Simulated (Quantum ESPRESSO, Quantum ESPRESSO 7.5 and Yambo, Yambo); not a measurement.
# PtSeS (1T monolayer (Janus)): G0W0 with Yambo, start to end

Wanted: ground state, empty states, screening and self-energy for PtSeS (1T monolayer (Janus)).

Calculated with Quantum ESPRESSO 7.5 and Yambo 5.3.0; PBE and many-body steps on it, plane waves.

### 1. Set-up

The cell holds 3 atoms: 1 Pt, 1 S and 1 Se. Its edges and angles: a = 3.660 Å, b = 3.660 Å, c = 15.000 Å, α = 90.0°, β = 90.0°, γ = 120.0°. Vacuum lies along c.

The structure was relaxed with PBE. The runs that relaxed it are not among those shown. Spin-orbit coupling is left out unless a step names it.

### 2. Ground state

This step: Quantum ESPRESSO 7.5; DFT, PBE, plane waves, norm-conserving pseudopotentials.

The ground-state density comes first.

File pw.in:

```
&control
  calculation = 'scf'
  prefix = 'x'
  outdir = 'o'
  pseudo_dir = 'pseudo'
/
&system
  ibrav = 0
  nat = 3
  ntyp = 3
  ecutwfc = 104.0
  nbnd = 29
  force_symmorphic = .true.
/
&electrons
  conv_thr = 1e-10
  electron_maxstep = 80
  mixing_beta = 0.5
/
ATOMIC_SPECIES
  Pt 195.08 Pt.upf
  S 32.06 S.upf
  Se 78.971 Se.upf
CELL_PARAMETERS angstrom
  3.6599957729 0.0000000003 0.0000000000
  -1.8299978867 3.1696493169 0.0000000000
  0.0000000000 0.0000000000 15.0000000000
ATOMIC_POSITIONS crystal
  Pt 0.0000000000 0.0000000000 0.5029060176
  S 0.3333333333 0.6666666667 0.5831882860
  Se 0.6666666667 0.3333333333 0.4139056965
K_POINTS automatic
  9 9 1 0 0 0
```

Command:

```console
$ OMP_NUM_THREADS=1 mpirun -n 4 pw.x -nk 4 -in pw.in > pw.out
```

The log of the run:

```text
Program PWSCF v.7.5 starts

     This program is part of the open-source Quantum ESPRESSO suite
     for quantum simulation of materials; please cite
         "P. Giannozzi et al., J. Phys.:Condens. Matter 21 395502 (2009);
         "P. Giannozzi et al., J. Phys.:Condens. Matter 29 465901 (2017);
         "P. Giannozzi et al., J. Chem. Phys. 152 154105 (2020);
     in publications or presentations arising from this work. More details at
     Message from routine setup:
     using ibrav=0 with symmetry is DISCOURAGED, use correct ibrav instead

     G-vector sticks info

     bravais-lattice index     =            0
     lattice parameter (alat)  =       6.9164  a.u.
     unit-cell volume          =    1174.3016 (a.u.)^3
     number of atoms/cell      =            3
     number of atomic types    =            3
     number of electrons       =        48.00
     number of Kohn-Sham states=           29
     kinetic-energy cutoff     =     104.0000  Ry
     charge density cutoff     =     416.0000  Ry
     scf convergence threshold =      1.0E-10
     mixing beta               =       0.5000
     number of iterations used =            8  plain     mixing
     Exchange-correlation= PBE
                           (   1   4   3   4   0   0   0)

     celldm(1)=   6.916390  celldm(2)=   0.000000  celldm(3)=   0.000000
     celldm(4)=   0.000000  celldm(5)=   0.000000  celldm(6)=   0.000000

     crystal axes: (cart. coord. in units of alat)
               a(1) = (   1.000000   0.000000   0.000000 )
               a(2) = (  -0.500000   0.866025   0.000000 )
               a(3) = (   0.000000   0.000000   4.098365 )

     reciprocal axes: (cart. coord. in units 2 pi/alat)
               b(1) = (  1.000000  0.577350 -0.000000 )
               b(2) = ( -0.000000  1.154701  0.000000 )
               b(3) = (  0.000000 -0.000000  0.244000 )
     Pseudo is Norm-conserving + core correction, Zval = 18.0
     Generated using ONCVPSP code by D. R. Hamann
     Using radial grid of 1374 points,  8 beta functions with:
     Pseudo is Norm-conserving + core correction, Zval =  6.0
     Generated using ONCVPSP code by D. R. Hamann
     Using radial grid of 1146 points,  6 beta functions with:
     Pseudo is Norm-conserving + core correction, Zval = 24.0
     Generated using ONCVPSP code by D. R. Hamann
     Using radial grid of 1214 points,  6 beta functions with:
     Pt               18.00   195.08000     Pt( 1.00)
     S                 6.00    32.06000     S ( 1.00)
     Se               24.00    78.97100     Se( 1.00)

      6 Sym. Ops. (no inversion) found

   Cartesian axes

     site n.     atom                  positions (alat units)
         1        Pt     tau(   1) = (   0.0000000   0.0000000   2.0610926  )
         2        S      tau(   2) = (  -0.0000000   0.5773503   2.3901187  )
         3        Se     tau(   3) = (   0.5000000   0.2886751   1.6963368  )

     number of k points=    12
                       cart. coord. in units 2pi/alat
        k(    1) = (   0.0000000   0.0000000   0.0000000), wk =   0.0246914
        k(    2) = (  -0.0000000   0.1283001   0.0000000), wk =   0.1481481
        k(    3) = (  -0.0000000   0.2566001   0.0000000), wk =   0.1481481
        k(    4) = (  -0.0000000   0.3849002   0.0000000), wk =   0.1481481
        k(    5) = (  -0.0000000   0.5132002   0.0000000), wk =   0.1481481
        k(    6) = (   0.1111111   0.1924501   0.0000000), wk =   0.1481481
        k(    7) = (   0.1111111   0.3207501   0.0000000), wk =   0.2962963
        k(    8) = (   0.1111111   0.4490502   0.0000000), wk =   0.2962963
        k(    9) = (   0.1111111   0.5773503   0.0000000), wk =   0.1481481
        k(   10) = (   0.2222222   0.3849002   0.0000000), wk =   0.1481481
        k(   11) = (   0.2222222   0.5132002   0.0000000), wk =   0.2962963
        k(   12) = (   0.3333333   0.5773503   0.0000000), wk =   0.0493827

     Dense  grid:   168305 G-vectors     FFT dimensions: (  45,  45, 192)

     Initial potential from superposition of free atoms

     starting charge      47.9997, renormalised to      48.0000
     Starting wfcs are   27 randomized atomic wfcs +    2 random wfcs

     per-process dynamical memory:   132.2 Mb

     Self-consistent Calculation

     iteration #  1     ecut=   104.00 Ry     beta= 0.50

     Threshold (ethr) on eigenvalues was too large:
     Diagonalizing with lowered threshold

     total energy              =    -959.67464597 Ry
     estimated scf accuracy    <       0.41997520 Ry

     iteration #  2     ecut=   104.00 Ry     beta= 0.50

     total energy              =    -959.71776794 Ry
     estimated scf accuracy    <       0.90398948 Ry

     iteration #  3     ecut=   104.00 Ry     beta= 0.50

     total energy              =    -959.84187915 Ry
     estimated scf accuracy    <       0.21210618 Ry

     iteration #  4     ecut=   104.00 Ry     beta= 0.50

     total energy              =    -959.86358489 Ry
     estimated scf accuracy    <       0.00585070 Ry

     iteration #  5     ecut=   104.00 Ry     beta= 0.50

     total energy              =    -959.86394522 Ry
     estimated scf accuracy    <       0.00083866 Ry

     iteration #  6     ecut=   104.00 Ry     beta= 0.50

     total energy              =    -959.86396539 Ry
     estimated scf accuracy    <       0.00008679 Ry

     iteration #  7     ecut=   104.00 Ry     beta= 0.50

     total energy              =    -959.86398101 Ry
     estimated scf accuracy    <       0.00000897 Ry

     iteration #  8     ecut=   104.00 Ry     beta= 0.50

     total energy              =    -959.86398216 Ry
     estimated scf accuracy    <       0.00000021 Ry

     iteration #  9     ecut=   104.00 Ry     beta= 0.50

     total energy              =    -959.86398224 Ry
     estimated scf accuracy    <       0.00000012 Ry

     iteration # 10     ecut=   104.00 Ry     beta= 0.50

     total energy              =    -959.86398224 Ry
     estimated scf accuracy    <       0.00000002 Ry

     iteration # 11     ecut=   104.00 Ry     beta= 0.50

     total energy              =    -959.86398225 Ry
     estimated scf accuracy    <          3.6E-10 Ry

     iteration # 12     ecut=   104.00 Ry     beta= 0.50

     End of self-consistent calculation

          k = 0.0000 0.0000 0.0000 ( 20985 PWs)   bands (ev):

  -207.8263-147.3163-147.3163-147.2687 -98.6766 -52.8239 -52.8239 -52.7372
   -47.4949 -47.4949 -47.4506 -47.4506 -47.4357 -14.0732 -12.0475  -5.3553
    -5.3553  -5.1435  -2.8999  -2.8999  -1.2127  -0.6274  -0.2335  -0.2335
     2.9644   2.9644   4.5881   5.4882   5.7737

          k =-0.0000 0.1283 0.0000 ( 21019 PWs)   bands (ev):

  -207.8263-147.3163-147.3163-147.2687 -98.6765 -52.8254 -52.8243 -52.7370
   -47.4949 -47.4948 -47.4507 -47.4506 -47.4356 -13.9357 -12.0661  -5.3704
    -5.2698  -4.9972  -3.1136  -3.0033  -1.6136  -0.5645  -0.2093  -0.1001
     2.2414   2.7793   4.9102   5.7434   6.1144

          k =-0.0000 0.2566 0.0000 ( 21039 PWs)   bands (ev):

  -207.8263-147.3163-147.3163-147.2687 -98.6765 -52.8293 -52.8253 -52.7366
   -47.4949 -47.4946 -47.4507 -47.4505 -47.4355 -13.5568 -12.1148  -5.3259
    -5.0645  -4.6787  -3.8161  -3.1499  -2.1299  -0.5190  -0.3756  -0.1529
     1.4437   2.5569   5.5639   5.9862   6.3681

          k =-0.0000 0.3849 0.0000 ( 21016 PWs)   bands (ev):

     [... further k-points ...]

     highest occupied, lowest unoccupied level (ev):    -0.0608    1.4437

!    total energy              =    -959.86398225 Ry
     estimated scf accuracy    <          4.6E-11 Ry

     The total energy is the sum of the following terms:
     one-electron contribution =   -2639.19267769 Ry
     hartree contribution      =    1285.40826728 Ry
     xc contribution           =    -111.49215158 Ry
     ewald contribution        =     505.41257974 Ry

     convergence has been achieved in  12 iterations

     XML data file, charge density, pseudopotentials, collected wavefunctions

=------------------------------------------------------------------------------=
   JOB DONE.
=------------------------------------------------------------------------------=
```

The job ended after 43 s (4 MPI ranks of Arm Neoverse V1, shared host; peak memory 0.85 GiB).

Numbers from this step:

```yaml
total_energy: -13059.6148 eV
gap: 1.505 eV
k_of_the_valence_top: 0.1111, 0.1111, 0
k_of_the_conduction_bottom: 0, 0.2222, 0
least_direct_gap: 1.597 eV
```

The gap is indirect, with the least direct gap 0.09 eV higher.

### 3. Bands along the symmetry lines

Levels along a band path, at the cheap level, show where the edges lie and whether the meshes to come will hold them.

File pw.in:

```
&control
  calculation = 'bands'
  prefix = 'x'
  outdir = 'o'
  pseudo_dir = 'pseudo'
/
&system
  ibrav = 0
  nat = 3
  ntyp = 3
  ecutwfc = 104.0
  nbnd = 30
  force_symmorphic = .true.
/
&electrons
  conv_thr = 1e-9
  electron_maxstep = 80
  diago_full_acc = .true.
  diago_thr_init = 5e-6
/
ATOMIC_SPECIES
  Pt 195.08 Pt.upf
  S 32.06 S.upf
  Se 78.971 Se.upf
CELL_PARAMETERS angstrom
  3.6599957729 0.0000000003 0.0000000000
  -1.8299978867 3.1696493169 0.0000000000
  0.0000000000 0.0000000000 15.0000000000
ATOMIC_POSITIONS crystal
  Pt 0.0000000000 0.0000000000 0.5029060176
  S 0.3333333333 0.6666666667 0.5831882860
  Se 0.6666666667 0.3333333333 0.4139056965
K_POINTS crystal
  25
  0.00000000 0.00000000 0.00000000 1
  0.06250000 0.00000000 0.00000000 1
  0.12500000 0.00000000 0.00000000 1
  0.18750000 0.00000000 0.00000000 1
  0.25000000 0.00000000 0.00000000 1
  0.31250000 0.00000000 0.00000000 1
  0.37500000 0.00000000 0.00000000 1
  0.43750000 0.00000000 0.00000000 1
  0.50000000 0.00000000 0.00000000 1
  0.47916667 0.04166667 0.00000000 1
  0.45833333 0.08333333 0.00000000 1
  0.43750000 0.12500000 0.00000000 1
  0.41666666 0.16666666 0.00000000 1
  0.39583333 0.20833333 0.00000000 1
  0.37500000 0.25000000 0.00000000 1
  0.35416666 0.29166666 0.00000000 1
  0.33333333 0.33333333 0.00000000 1
  0.29166666 0.29166666 0.00000000 1
  0.25000000 0.25000000 0.00000000 1
  0.20833333 0.20833333 0.00000000 1
  0.16666666 0.16666666 0.00000000 1
  0.12500000 0.12500000 0.00000000 1
  0.08333333 0.08333333 0.00000000 1
  0.04166667 0.04166667 0.00000000 1
  0.00000000 0.00000000 0.00000000 1
```

The log of the run:

```text
[banner, memory and clock lines left out]
Program PWSCF v.7.5 starts

     Atomic positions and unit cell read from directory:
     o/x.save/

     Message from routine setup:
     using ibrav=0 with symmetry is DISCOURAGED, use correct ibrav instead

     G-vector sticks info

     bravais-lattice index     =            0
     lattice parameter (alat)  =       6.9164  a.u.
     unit-cell volume          =    1174.3016 (a.u.)^3
     number of atoms/cell      =            3
     number of atomic types    =            3
     number of electrons       =        48.00
     number of Kohn-Sham states=           30
     kinetic-energy cutoff     =     104.0000  Ry
     charge density cutoff     =     416.0000  Ry
     Exchange-correlation= PBE
                           (   1   4   3   4   0   0   0)

     celldm(1)=   6.916390  celldm(2)=   0.000000  celldm(3)=   0.000000
     celldm(4)=   0.000000  celldm(5)=   0.000000  celldm(6)=   0.000000

     crystal axes: (cart. coord. in units of alat)
               a(1) = (   1.000000   0.000000   0.000000 )
               a(2) = (  -0.500000   0.866025   0.000000 )
               a(3) = (   0.000000   0.000000   4.098365 )

     reciprocal axes: (cart. coord. in units 2 pi/alat)
               b(1) = (  1.000000  0.577350 -0.000000 )
               b(2) = ( -0.000000  1.154701  0.000000 )
               b(3) = (  0.000000 -0.000000  0.244000 )
     Pseudo is Norm-conserving + core correction, Zval = 18.0
     Generated using ONCVPSP code by D. R. Hamann
     Using radial grid of 1374 points,  8 beta functions with:
     Pseudo is Norm-conserving + core correction, Zval =  6.0
     Generated using ONCVPSP code by D. R. Hamann
     Using radial grid of 1146 points,  6 beta functions with:
     Pseudo is Norm-conserving + core correction, Zval = 24.0
     Generated using ONCVPSP code by D. R. Hamann
     Using radial grid of 1214 points,  6 beta functions with:
     Pt               18.00   195.08000     Pt( 1.00)
     S                 6.00    32.06000     S ( 1.00)
     Se               24.00    78.97100     Se( 1.00)

      6 Sym. Ops. (no inversion) found

   Cartesian axes

     site n.     atom                  positions (alat units)
         1        Pt     tau(   1) = (   0.0000000   0.0000000   2.0610926  )
         2        S      tau(   2) = (  -0.0000000   0.5773503   2.3901187  )
         3        Se     tau(   3) = (   0.5000000   0.2886751   1.6963368  )

     number of k points=    25
                       cart. coord. in units 2pi/alat
        k(    1) = (   0.0000000   0.0000000   0.0000000), wk =   0.0800000
        k(    2) = (   0.0625000   0.0360844   0.0000000), wk =   0.0800000
        k(    3) = (   0.1250000   0.0721688   0.0000000), wk =   0.0800000
[...]
[... 13 further rows ...]
        k(   24) = (   0.0416667   0.0721688   0.0000000), wk =   0.0800000
        k(   25) = (   0.0000000   0.0000000   0.0000000), wk =   0.0800000

     Dense  grid:   168305 G-vectors     FFT dimensions: (  45,  45, 192)

     The potential is recalculated from file :
     o/x.save/charge-density

     Starting wfcs are   27 randomized atomic wfcs +    3 random wfcs

     Band Structure Calculation

     End of band structure calculation

          k = 0.0000 0.0000 0.0000 ( 20985 PWs)   bands (ev):

  -207.8262-147.3163-147.3163-147.2687 -98.6767 -52.8239 -52.8239 -52.7373
   -47.4948 -47.4948 -47.4506 -47.4506 -47.4356 -14.0732 -12.0475  -5.3554
    -5.3554  -5.1435  -2.8999  -2.8999  -1.2127  -0.6274  -0.2335  -0.2335
     2.9644   2.9644   4.5881   5.4881   5.7735   5.8739

          k = 0.0625 0.0361 0.0000 ( 21063 PWs)   bands (ev):

  -207.8262-147.3163-147.3163-147.2687 -98.6766 -52.8244 -52.8241 -52.7372
   -47.4948 -47.4948 -47.4506 -47.4506 -47.4356 -14.0291 -12.0535  -5.3642
[...]
2.6884   2.8970   4.7007   5.5936   5.8864   6.0987

          k = 0.1250 0.0722 0.0000 ( 21033 PWs)   bands (ev):

  -207.8262-147.3163-147.3163-147.2687 -98.6766 -52.8259 -52.8245 -52.7371
[...]
2.1043   2.7424   4.9823   5.7934   6.1947   6.5433

[...]
k = 0.0417 0.0722 0.0000 ( 21073 PWs)   bands (ev):

  -207.8262-147.3163-147.3163-147.2687 -98.6766 -52.8246 -52.8241 -52.7372
[...]
2.6170   2.8664   4.7360   5.6206   5.9233   6.1712

          k = 0.0000 0.0000 0.0000 ( 20985 PWs)   bands (ev):

  -207.8262-147.3163-147.3163-147.2687 -98.6767 -52.8239 -52.8239 -52.7373
   -47.4948 -47.4948 -47.4506 -47.4506 -47.4356 -14.0732 -12.0475  -5.3554
    -5.3554  -5.1435  -2.8999  -2.8999  -1.2127  -0.6274  -0.2335  -0.2335
     2.9644   2.9644   4.5881   5.4881   5.7735   5.8739

     XML data file, pseudopotentials, collected wavefunctions
```

Run time: 25 s. Hardware: 4 MPI ranks; peak memory 0.65 GiB; 1.7 min of CPU time.

Numbers from this step:

| Item | Value |
| --- | --- |
| gap | 1.502 eV |
| k of the valence top | 0.125, 0.125, 0 |
| k of the conduction bottom | 0.25, 0, 0 |
| least direct gap | 1.672 eV |

The gap is 1.502 eV, −0.003 eV from the run before at this level.

Electronic bands along the path, in eV, zero at the top of the highest filled band:

```
  point  band 21  band 22  band 23  band 24  band 25  band 26  band 27  band 28
      Γ    -1.16    -0.57    -0.18    -0.18     3.02     3.02     4.64     5.54
halfway    -2.14    -0.60    -0.43    -0.17     1.50     2.60     5.71     5.97
      M    -2.26    -1.91    -1.88    -1.34     2.50     2.77     5.01     6.43
halfway    -2.42    -2.15    -1.26    -0.83     2.00     2.39     5.74     7.51
      K    -2.63    -2.12    -1.02    -0.76     1.66     2.14     6.35     8.38
halfway    -2.18    -0.88    -0.67    -0.02     1.83     1.94     6.13     6.55
      Γ    -1.16    -0.57    -0.18    -0.18     3.02     3.02     4.64     5.54
```

[end of part 1 of 3]

[Paths, hosts, dates, memory and timing lines, banners, echoed tables and standing remarks are left out of the program output.]

[Logs are printed without paths, hosts, clocks, repeated set-up lines and the standing remarks that a program may print on its own settings, such as how far it seeks lower states.]

[Runs of the session that timed out or met a known fault of the program may be left out.]

[Hosts, paths, dates, database ids (printed as entryN), source tags and the programs' standing remarks are cut or masked in the printed files.]
